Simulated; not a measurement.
Rows from a G0W0 calculation on PtSSe/PtSSe (1T multilayer) (G0W0 on LDA, plane waves, PAW; PAW set soft_1; 6×6×1 mesh, 208 empty bands, screening to 36 eV, PAW set soft_1 files), in eV. Spin-orbit coupling is left out.

| row | k | band | start | Σx | Σc at the solution | Vxc |
| --- | --- | --- | --- | --- | --- | --- |
| A | Γ | c1 | -3.546 | -17.089 | -2.561 | -20.633 |
| B | (0.333, 0.333, 0.000) | c2 | -4.473 | -17.381 | -2.737 | -21.122 |
| C | Γ | v2 | -6.308 | -18.150 | 1.847 | -16.697 |
| D | Γ | v1 | -5.516 | -16.947 | 0.952 | -16.444 |
| E | (0.333, 0.333, 0.000) | c1 | -5.017 | -16.913 | -2.609 | -20.459 |
| F | (0.333, 0.333, 0.000) | v1 | -6.752 | -24.613 | 3.547 | -21.338 |

Q: Work out each quasiparticle level and how far it moved.

The quasiparticle equation reads E = start + Σx + Σc(E) − Vxc.

```
row  E (eV)  shift (eV)
  A  -2.562      +0.983
  B  -3.469      +1.005
  C  -5.914      +0.394
  D  -5.067      +0.449
  E  -4.080      +0.936
  F  -6.480      +0.272
```

The gap over the computed points goes from 0.50 eV to 0.99 eV.

Limits: not at the basis limit; coarse mesh for a sheet; no spin polarisation; d states lean on the start; no spin-orbit coupling.

Measured cost: 2 min on 4 threads of Arm Neoverse V2, shared host (G0W0, LDA, PtSeS, 6 atoms, k-mesh 6×6×1, cutoff 420 eV, 208 empty bands, screening cutoff 36 eV, contour deformation).

[Paths, hosts, dates, memory and timing lines, banners, echoed tables and standing remarks are left out of the program output.]

[Logs are printed without paths, hosts, clocks, repeated set-up lines and the standing remarks that a program may print on its own settings, such as how far it seeks lower states.]

[Runs of the session that timed out or met a known fault of the program may be left out.]

[Cells called generated may have been cut or substituted from an entry of the Crystallography Open Database or the Materials Project.]

[Hosts, paths, dates, database ids (printed as entryN), source tags and the programs' standing remarks are cut or masked in the printed files.]
